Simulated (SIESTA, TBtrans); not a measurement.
# 19 atomic layers of Si(001) between NiSi2(001) leads (relaxed at zero bias, lead layers held): electron transport, part 2 of 3

Aim: how much does the transmission of 19 atomic layers of Si(001) between NiSi2(001) leads (relaxed at zero bias, lead layers held) hang on the level of theory, and what does each level cost? The current runs along the third cell vector; the first and last atoms are layers of the leads.

SIESTA 5.4.2 and TBtrans 5.4.2; PBE, numerical atomic orbitals (DZP), PseudoDojo norm-conserving files converted to PSML; other levels are named step by step (the session's first sound run).

So far. Step 2 (Relaxing the channel): The path lists 3 of the run's 4 geometries; the energy of the last one is missing from the table. From the first geometry to the last the energy changes by -0.180 eV. Step 3 (One principal layer of the lead): SIESTA lists orbital radii in bohr. The longest on the lead's atoms, 6.84 bohr, is 3.62 Å, so two such orbitals overlap up to 7.24 Å; the nearest atoms of layers two apart are 12.39 Å apart.

**4. The junction at zero bias, case PBE, DZP, periodic**

This step: PBE, numerical atomic orbitals (DZP), PseudoDojo norm-conserving files converted to PSML; periodic run of the junction (SIESTA 5.4.2).

System of this step: 19 atomic layers of Si(001) between NiSi2(001) leads as built, then relaxed. The cell holds 57 atoms: 12 Ni and 45 Si. Its edges and angles: a = 3.847 Å, b = 3.847 Å, c = 60.296 Å, α = 90.0°, β = 90.0°, γ = 90.0°. Regions: left electrode layer, 12 atoms (4 Ni and 8 Si); scattering region, 33 atoms (4 Ni and 29 Si); right electrode layer, 12 atoms (4 Ni and 8 Si). The structure's axis is c.

The junction runs as a periodic cell, and its Hamiltonian is saved for the transmission.

DEV.fdf reads:

```
SystemLabel DEV
NumberOfAtoms 57
NumberOfSpecies 2
%block ChemicalSpeciesLabel
  1 28 Ni
  2 14 Si
%endblock ChemicalSpeciesLabel
LatticeConstant 1.0 Ang
%block LatticeVectors
  3.846661 0.000000 0.000000
  0.000000 3.846661 0.000000
  0.000000 0.000000 60.296500
%endblock LatticeVectors
AtomicCoordinatesFormat Ang
%block AtomicCoordinatesAndAtomicSpecies
  0.000000 0.000000 0.680000 1
  1.923330 0.000000 2.040000 2
  0.000000 1.923330 2.040000 2
  1.923330 1.923330 3.400000 1
  1.923330 0.000000 4.760000 2
  0.000000 1.923330 4.760000 2
  0.000000 0.000000 6.120000 1
  1.923330 0.000000 7.480000 2
  0.000000 1.923330 7.480000 2
  1.923330 1.923330 8.840000 1
  1.923330 0.000000 10.200000 2
  0.000000 1.923330 10.200000 2
  -0.000000 -0.000000 11.560933 1
  1.923330 -0.000000 12.917196 2
  -0.000000 1.923330 12.916244 2
  1.923330 1.923330 14.278093 1
  1.923330 -0.000000 15.540229 2
  -0.000000 1.923330 15.706813 2
  -0.000000 -0.000000 17.103860 2
  1.923330 -0.000000 18.502427 2
  1.923330 1.923330 19.859418 2
  -0.000000 1.923330 21.226801 2
  -0.000000 -0.000000 22.597195 2
  1.923330 -0.000000 23.970616 2
  1.923330 1.923330 25.343907 2
  -0.000000 1.923330 26.719603 2
  -0.000000 -0.000000 28.093926 2
  1.923330 -0.000000 29.468226 2
  1.923330 1.923330 30.842529 2
  -0.000000 1.923330 32.216872 2
  -0.000000 -0.000000 33.592542 2
  1.923330 -0.000000 34.965830 2
  1.923330 1.923330 36.339261 2
  -0.000000 1.923330 37.709651 2
  -0.000000 -0.000000 39.077064 2
  1.923330 -0.000000 40.434083 2
  1.923330 1.923330 41.832704 2
  1.923330 -0.000000 43.396597 2
  -0.000000 1.923330 43.229908 2
  -0.000000 -0.000000 44.659986 1
  1.923330 -0.000000 46.018695 2
  -0.000000 1.923330 46.020036 2
  1.923330 1.923330 47.373636 1
  1.923330 -0.000000 48.729371 2
  -0.000000 1.923330 48.735783 2
  0.000000 0.000000 50.096500 1
  1.923330 0.000000 51.456500 2
  0.000000 1.923330 51.456500 2
  1.923330 1.923330 52.816500 1
  1.923330 0.000000 54.176500 2
  0.000000 1.923330 54.176500 2
  0.000000 0.000000 55.536500 1
  1.923330 0.000000 56.896500 2
  0.000000 1.923330 56.896500 2
  1.923330 1.923330 58.256500 1
  1.923330 0.000000 59.616500 2
  0.000000 1.923330 59.616500 2
%endblock AtomicCoordinatesAndAtomicSpecies
XC.Functional GGA
XC.Authors PBE
PAO.BasisSize DZP
PAO.EnergyShift 0.01 Ry
PAO.SplitNorm 0.15
Mesh.Cutoff 300 Ry
ElectronicTemperature 300 K
Spin non-polarized
MaxSCFIterations 200
SCF.MustConverge true
SCF.DM.Tolerance 0.0001
SCF.H.Tolerance 0.001 eV
SCF.Mixer.Method Pulay
SCF.Mixer.Weight 0.05
SCF.Mixer.History 10
WriteMullikenPop 1
%block kgrid.MonkhorstPack
  6 0 0 0.0
  0 6 0 0.0
  0 0 2 0.0
%endblock kgrid.MonkhorstPack
%block TS.Elecs
  Left
  Right
%endblock TS.Elecs
%block TS.Elec.Left
  HS ELEC.TSHS
  DM-init bulk
  chemical-potential Left
  semi-inf-direction -A3
  electrode-position 1
  bulk true
  Eta 0.0001 eV
  Out-of-core false
  tbt.Out-of-core false
%endblock TS.Elec.Left
%block TS.Elec.Right
  HS ELEC.TSHS
  DM-init bulk
  chemical-potential Right
  semi-inf-direction +A3
  electrode-position end -1
  bulk true
  Eta 0.0001 eV
  Out-of-core false
  tbt.Out-of-core false
%endblock TS.Elec.Right
%block TS.ChemPots
  Left
  Right
%endblock TS.ChemPots
%block TS.ChemPot.Left
  mu V/2
  contour.eq
    begin
      C-Left
      T-Left
    end
%endblock TS.ChemPot.Left
%block TS.Contour.C-Left
  part circle
  from -130.0 eV + V/2 to -10 kT + V/2
  points 40
  method g-legendre
%endblock TS.Contour.C-Left
%block TS.Contour.T-Left
  part tail
  from prev to inf
  points 10
  method g-fermi
%endblock TS.Contour.T-Left
%block TS.ChemPot.Right
  mu -V/2
  contour.eq
    begin
      C-Right
      T-Right
    end
%endblock TS.ChemPot.Right
%block TS.Contour.C-Right
  part circle
  from -130.0 eV - V/2 to -10 kT - V/2
  points 40
  method g-legendre
%endblock TS.Contour.C-Right
%block TS.Contour.T-Right
  part tail
  from prev to inf
  points 10
  method g-fermi
%endblock TS.Contour.T-Right
TS.Elecs.Neglect.Principal true
TS.Contours.Eq.Pole 2.5 eV
%block TS.Contours.nEq
  neq
%endblock TS.Contours.nEq
%block TS.Contour.nEq.neq
  part line
  from -|V|/2 - 5 kT to |V|/2 + 5 kT
  delta 0.02 eV
  method mid-rule
%endblock TS.Contour.nEq.neq
SaveElectrostaticPotential true
DM.UseSaveDM true
SolutionMethod diagon
TS.HS.Save true
```

The run is started by

```console
> OMP_NUM_THREADS=1 mpirun -n 4 siesta DEV.fdf > periodic.scf0.out
```

The log of the run:

```text
[set-up: chosen lines alone; mixer, timer, moment and ruler lines and repeats of a warning are left out throughout]
                           *  WELCOME TO SIESTA  *
reinit: Reading from file DEV.fdf
reinit: System Label: DEV
Semicore shell(s) with  8 electrons included in the valence for Ni
# WARNING: This information might be incomplete!
siesta: System type = bulk
initatomlists: Number of atoms, orbitals, and projectors:     57   813  1026
redata: Spin configuration                          = none
redata: Mesh Cutoff                                 =   300.0000 Ry
redata: Max. number of SCF Iter                     =      200
Total number of electrons:   396.000000
siesta: k-grid: Number of k-points = 46
Attempting to read DM from file... Failed...
InitMesh: MESH = 48 x 48 x 640 = 1474560
InitMesh: Mesh cutoff (required, used) =   300.000   311.371 Ry
[...]
iscf     Eharris(eV)        E_KS(eV)     FreeEng(eV)     dDmax    Ef(eV) dHmax(eV)
   scf:    1   -55817.710958   -58631.995137   -58632.035115  1.713105 -2.939368272.114325
   scf:    2   745671.359245   199162.406236   199162.357606  2.479042 -6.402460**********
   scf:    3   -37668.295682   -59094.656185   -59094.699769  2.704984 -3.735032278.870381
   scf:    4   -60089.474649   -59836.330031   -59836.356071  0.323496 -3.357597 78.518653
   scf:    5   -59875.558852   -59917.950799   -59917.993777  0.164972 -3.629022 56.744166
   scf:    6   -59916.882244   -59939.694956   -59939.746339  0.046082 -3.651471 28.720428
   scf:    7   -59955.369642   -59950.954050   -59951.001169  0.039521 -3.697572 13.474700
   scf:    8   -59955.954586   -59957.845865   -59957.882878  0.052010 -3.843128 11.134335
   scf:    9   -59959.589327   -59959.387153   -59959.423483  0.016817 -3.869156  5.078467
   scf:   10   -59959.547745   -59959.642494   -59959.678199  0.007418 -3.873575  1.900136
   scf:   11   -59959.853727   -59959.773460   -59959.808393  0.009822 -3.879868  0.950618
   scf:   12   -59959.953926   -59959.866615   -59959.901161  0.010538 -3.880457  0.652525
   scf:   13   -59960.074776   -59959.980552   -59960.015013  0.016090 -3.874979  1.041473
   scf:   14   -59960.129755   -59960.060914   -59960.094919  0.012216 -3.875215  0.328292
   scf:   15   -59960.228737   -59960.156276   -59960.189902  0.031999 -3.867017  0.581955
   scf:   16   -59960.174216   -59960.167815   -59960.201084  0.008847 -3.866619  0.215827
   scf:   17   -59960.169026   -59960.168683   -59960.201966  0.002776 -3.866532  0.107231
   scf:   18   -59960.169621   -59960.169252   -59960.202464  0.002201 -3.865784  0.081186
   scf:   19   -59960.169875   -59960.169610   -59960.202823  0.001183 -3.865176  0.036877
   scf:   20   -59960.169934   -59960.169786   -59960.202985  0.000252 -3.864514  0.020693
   scf:   21   -59960.169972   -59960.169892   -59960.203061  0.000802 -3.863917  0.025441
   scf:   22   -59960.169967   -59960.169938   -59960.203116  0.000445 -3.863898  0.019326
   scf:   23   -59960.170033   -59960.169990   -59960.203153  0.000295 -3.863540  0.009268
   scf:   24   -59960.170040   -59960.170016   -59960.203177  0.000087 -3.863301  0.008169
   scf:   25   -59960.170068   -59960.170045   -59960.203213  0.000354 -3.862879  0.006576
   scf:   26   -59960.170060   -59960.170053   -59960.203222  0.000055 -3.862690  0.004305
   scf:   27   -59960.170061   -59960.170057   -59960.203229  0.000054 -3.862549  0.003644
   scf:   28   -59960.170065   -59960.170061   -59960.203233  0.000132 -3.862404  0.002507
   scf:   29   -59960.170061   -59960.170061   -59960.203234  0.000041 -3.862386  0.003212
   scf:   30   -59960.170062   -59960.170062   -59960.203235  0.000059 -3.862330  0.001113
   scf:   31   -59960.170062   -59960.170062   -59960.203236  0.000032 -3.862289  0.001094
   scf:   32   -59960.170061   -59960.170062   -59960.203237  0.000023 -3.862266  0.001466
   scf:   33   -59960.170061   -59960.170062   -59960.203237  0.000009 -3.862260  0.000891
SCF Convergence by DM+H criterion
max |DM_out - DM_in|         :     0.0000087682
max |H_out - H_in|      (eV) :     0.0008906333
SCF cycle converged after 33 iterations
[...]
siesta: E_KS(eV) =           -59960.1701
[...]
Max    0.673788    constrained
[...]
siesta: Final energy (eV):
siesta:  Band Struct. =  -10245.246017
siesta:       Kinetic =   27722.471969
siesta:       Hartree =  326840.295311
siesta:         Edftu =       0.000000
siesta:       Eso     =       0.000000
siesta:    Ext. field =       0.000000
siesta:         Exch. =   -8318.701738
siesta:         Corr. =    -605.476669
siesta:     Bulk bias =       0.000000
siesta:   Exch.-corr. =   -8924.178407
siesta:  Ion-electron = -682371.257758
siesta:       Ion-ion =  276772.498823
siesta:       Ekinion =       0.000000
siesta: D3 dispersion =       0.000000
siesta:         Total =  -59960.170062
siesta:         Fermi =      -3.862260
[...]
WARNING: BASIS_ENTHALPY and BASIS_HARRIS_ENTHALPY files are deprecated. They will be removed in future releases.
[...]
Job completed
Job completed
```

Run time: 17 min. Hardware: 4 MPI ranks of Arm Neoverse V2, shared host; peak memory 1.9 GiB.

This step gave:

| Item | Value |
| --- | --- |
| free energy | -59960.2032 eV |
| Fermi energy | -3.862 eV |
| orbitals | 813 |
| lead step | 0.002308 eV |

This run is periodic; the leads' self-energies come in only at the next step. Counted from each run's Fermi level, the end layer's on-site energies lie 0.0023 eV from those of the bulk electrode, a small step on average. The largest force on an atom between the electrode layers is 0.67 eV/Å.

**5. Transmission at zero bias, case PBE, DZP, periodic**

This step: PBE, numerical atomic orbitals (DZP), PseudoDojo norm-conserving files converted to PSML; Hamiltonian of the periodic cell between leads' self-energies (TBtrans 5.4.2).

With the Hamiltonian fixed, the transmission follows on an energy grid along the real axis; no further self-consistency is needed.

TBT.fdf reads:

```
TS.Voltage 0 eV
TBT.HS DEV.TSHS
%block TBT.k
  8 0 0 0.0
  0 8 0 0.0
  0 0 1 0.0
%endblock TBT.k
%block TBT.Contour.line
  from -1.02 eV to 1.02 eV
  delta 0.04 eV
  method mid-rule
%endblock TBT.Contour.line
TBT.T.Bulk true
TBT.DOS.Gf true
TBT.T.Eig 3
TBT.Elecs.Eta 0.0001 eV
%include DEV.fdf
```

The run is started by

```console
> OMP_NUM_THREADS=1 mpirun -n 4 tbtrans TBT.fdf > periodic.tbt0.out
```

The log of the run:

```text
[set-up: chosen lines alone; mixer, timer, moment and ruler lines and repeats of a warning are left out throughout]
                           *  WELCOME TO TBtrans  *
reinit: Reading from file TBT.fdf
reinit: System Label: DEV
tbt: Number of transport k-points = 34
tbt: Electronic temperature (reference)             =  300.0000 K
tbt: No applied bias
tbt:           >> Electrodes <<
tbt: >> Left
tbt:   Chemical shift                               =    0.000000 eV
tbt:   Electronic temperature                       =  300.000000 K
tbt:   Electrode self-energy imaginary Eta          =  0.1000E-03 eV
tbt: >> Right
tbt:   Chemical shift                               =    0.000000 eV
tbt:   Electronic temperature                       =  300.000000 K
tbt:   Electrode self-energy imaginary Eta          =  0.1000E-03 eV
ts:              >> TBtrans contour <<
 Left principal cell is perfect!
 Right principal cell is perfect!
Region (33): [A]-device
  [ 13 -- 45 ]
  [ 1 -- 12 ]
  [ 13 -- 19 ]
  [ 46 -- 57 ]
Region (5): [TRI] device region
tbt: [memory] sum of electrode and sparse: 29.626 MB
tbt: Estimated file size of DEV.TBT.nc: 5.427 MB
[...]
Currents (ensure entire Fermi function window):
Left -> Right, V [V] / I [A]:  0.00000     V /  0.00000     A
Left -> Right, V [V] / P [W]:  0.00000     V /  0.00000     W
```

Wall time 3 min (4 MPI ranks); peak memory 0.3 GiB.

This step gave:

| Item | Value |
| --- | --- |
| transmission at the Fermi level | 5.98e-4 |
| open channels of the lead | 0.8278 |
| conductance | 6.67e-4 G₀ |
| conductance per area | 3.49e11 S/m² |

One spin. The transmission by energy, zero at the Fermi level:

```csv
energy (eV),transmission
-1.000,0.253
-0.920,0.188
-0.880,0.169
-0.800,0.101
-0.720,0.108
-0.640,0.0703
-0.600,0.0890
-0.560,0.0951
-0.520,0.0600
-0.440,0.0145
-0.360,0.00381
-0.320,0.00232
-0.240,9.1e-4
-0.160,4.4e-4
-0.120,4.8e-4
-0.040,4.2e-4
0.000,6.0e-4
0.040,0.00114
0.120,6.2e-4
0.160,0.00187
0.240,0.0107
0.320,0.0671
0.360,0.0503
0.440,0.0564
0.520,0.0918
0.600,0.121
0.640,0.160
0.720,0.0965
0.800,0.152
0.880,0.215
0.920,0.153
1.000,0.177
```

At the mean Fermi level; k in fractions of b1, b2. Transmission by k:

```csv
k1,k2,weight,t
-0.375,0,0.03125,7.42e-14
-0.25,0,0.03125,2.08e-6
-0.125,0,0.03125,0.001234
0,0,0.01562,0.00647
0.5,0,0.01562,5.27e-14
-0.375,0.125,0.03125,8.35e-14
-0.25,0.125,0.03125,3.86e-5
-0.125,0.125,0.03125,8.16e-4
0,0.125,0.03125,0.001266
0.125,0.125,0.03125,8.16e-4
0.25,0.125,0.03125,3.86e-5
0.375,0.125,0.03125,8.35e-14
0.5,0.125,0.03125,4.65e-14
-0.375,0.25,0.03125,6.92e-8
-0.25,0.25,0.03125,8.78e-5
-0.125,0.25,0.03125,1.62e-6
0,0.25,0.03125,2.11e-6
0.125,0.25,0.03125,1.62e-6
0.25,0.25,0.03125,8.78e-5
0.375,0.25,0.03125,6.92e-8
0.5,0.25,0.03125,7.07e-12
-0.375,0.375,0.03125,0.002894
-0.25,0.375,0.03125,6.34e-8
-0.125,0.375,0.03125,3.84e-14
0,0.375,0.03125,7.63e-14
0.125,0.375,0.03125,3.84e-14
0.25,0.375,0.03125,6.34e-8
0.375,0.375,0.03125,0.002894
0.5,0.375,0.03125,4.60e-4
-0.375,0.5,0.03125,4.54e-4
-0.25,0.5,0.03125,6.10e-12
-0.125,0.5,0.03125,5.24e-14
0,0.5,0.01562,3.62e-14
0.5,0.5,0.01562,0.009636
```

Mulliken DOS an atom, one spin over height of the atomic layer and energy from the Fermi level.

log10 of the mean of each cell in states/eV. Values, 12 rows by 16 columns:
```
-0.6 -0.7 -0.7 -0.9 -1.0 -1.0 -1.0 -0.9 -0.9 -1.0 -1.0 -0.9 -0.8 -0.7 -0.7 -0.6
-0.8 -0.8 -0.7 -0.9 -1.0 -1.0 -1.0 -1.1 -1.0 -1.0 -1.0 -1.0 -0.8 -0.7 -0.8 -0.7
-0.8 -0.8 -0.8 -0.9 -1.0 -1.1 -1.1 -1.2 -1.1 -1.1 -1.0 -1.0 -0.9 -0.8 -0.8 -0.7
-0.7 -0.7 -0.9 -1.0 -1.3 -1.4 -1.5 -1.6 -1.5 -1.4 -1.3 -1.1 -0.9 -0.8 -0.7 -0.8
-0.7 -0.8 -0.8 -0.9 -1.1 -1.3 -1.4 -1.5 -1.4 -1.3 -1.1 -1.0 -0.8 -0.7 -0.8 -0.7
-0.8 -0.8 -0.8 -1.1 -1.6 -2.0 -2.1 -1.8 -1.5 -1.1 -0.4 -0.2  0.3  0.5  0.6  0.6
-0.7 -0.9 -0.9 -1.2 -1.7 -2.1 -2.3 -2.1 -1.8 -1.5 -1.0 -0.7 -0.1 -0.2 -0.4 -0.4
-0.8 -1.0 -1.1 -1.4 -1.7 -2.1 -2.3 -2.5 -2.4 -2.2 -1.9 -1.6 -1.2 -1.1 -1.0 -0.9
-1.0 -1.1 -1.2 -1.4 -1.6 -1.7 -1.8 -1.8 -1.8 -1.8 -1.7 -1.5 -1.2 -1.1 -1.1 -1.0
-1.2 -1.1 -1.1 -1.4 -1.5 -1.4 -1.4 -1.3 -1.3 -1.4 -1.5 -1.5 -1.2 -1.1 -1.2 -1.2
-1.2 -1.1 -1.1 -1.3 -1.3 -1.2 -1.1 -1.1 -1.1 -1.1 -1.2 -1.3 -1.2 -1.1 -1.2 -1.2
-1.1 -1.1 -1.1 -1.2 -1.1 -1.1 -1.1 -1.1 -1.1 -1.1 -1.1 -1.2 -1.1 -1.1 -1.1 -1.1
```
Columns: height of the atomic layer (Å) from 11.6 to 48.7; rows upwards: energy from the Fermi level (eV) from -1 to 1.

One spin. Open channels of the lead against energy, zero at the Fermi level:

```csv
energy (eV),open channels of the lead
-1.000,1.30
-0.920,0.921
-0.800,0.797
-0.720,0.797
-0.600,0.797
-0.520,0.734
-0.440,0.905
-0.320,1.08
-0.240,1.20
-0.160,1.39
-0.040,1.08
0.000,0.828
0.040,0.828
0.160,1.08
0.240,1.39
0.320,1.33
0.440,1.33
0.520,1.33
0.600,1.76
0.720,1.64
0.800,1.89
0.920,2.08
1.000,2.20
```

Eigenchannel transmission against energy, zero at the Fermi level:

```csv
energy (eV),channel 1,channel 2,channel 3
-1.000,0.160,0.0706,0.0223
-0.960,0.128,0.0644,0.0234
-0.880,0.104,0.0402,0.0249
-0.840,0.0913,0.0316,0.0182
-0.800,0.0610,0.0271,0.0126
-0.720,0.0851,0.0156,0.00739
-0.680,0.0433,0.0130,0.00706
-0.640,0.0496,0.0128,0.00790
-0.560,0.0688,0.0170,0.00932
-0.520,0.0385,0.0165,0.00499
-0.440,0.00841,0.00489,0.00120
-0.400,0.00369,0.00251,6.6e-4
-0.360,0.00214,0.00129,3.8e-4
-0.280,9.0e-4,4.2e-4,1.2e-4
-0.240,5.9e-4,2.5e-4,6.9e-5
-0.200,4.0e-4,1.6e-4,3.5e-5
-0.120,3.9e-4,8.7e-5,7.6e-6
-0.080,3.4e-4,7.0e-5,6.7e-6
-0.040,3.5e-4,6.7e-5,8.3e-6
0.000,4.8e-4,8.3e-5,3.2e-5
0.040,0.00104,7.0e-5,2.5e-5
0.080,5.8e-4,6.2e-5,2.0e-5
0.120,5.5e-4,5.8e-5,1.6e-5
0.200,0.00443,6.2e-5,1.3e-5
0.240,0.0106,8.0e-5,9.9e-6
0.280,0.0365,1.4e-4,1.1e-5
0.360,0.0498,5.5e-4,9.3e-6
0.400,0.0420,0.00129,7.7e-6
0.440,0.0539,0.00247,6.7e-6
0.520,0.0842,0.00760,6.8e-6
0.560,0.0751,0.0154,5.1e-6
0.640,0.0934,0.0664,7.3e-6
0.680,0.0925,0.0108,8.0e-6
0.720,0.0788,0.0176,8.5e-6
0.800,0.128,0.0238,9.7e-6
0.840,0.156,0.0171,1.1e-5
0.880,0.204,0.0110,1.3e-5
0.960,0.126,0.00657,1.5e-5
1.000,0.145,0.0318,1.6e-5
```

The conductance is 6.7e-4 G0. That is a thermal mean; T at the Fermi level itself gives 6.0e-4 G0, and T(E) is not smooth near it. The largest eigenchannels at the Fermi level pass 4.8e-4, 8.3e-5 and 3.2e-5 (means over the transverse mesh). By hand: With G0 = 2e²/h = 77.48 µS, G = 6.7e-4 × 77.48 µS = 0.0517 µS, a resistance of 19.4 MΩ a cell. Per area that is a resistance of 2.86 Ω µm². The largest transmission lies at k = (0.50, 0.50), 0.0096.

(Part 2 of 3 ends here.)

[Logs are printed without paths, hosts, clocks, repeated set-up lines and the standing remarks that a program may print on its own settings, such as how far it seeks lower states.]

[Hosts, paths, dates, database ids (printed as entryN), source tags and the programs' standing remarks are cut or masked in the printed files.]

[The hand estimate by Mott's formula is printed only where it lies within 25 % of the full integral.]
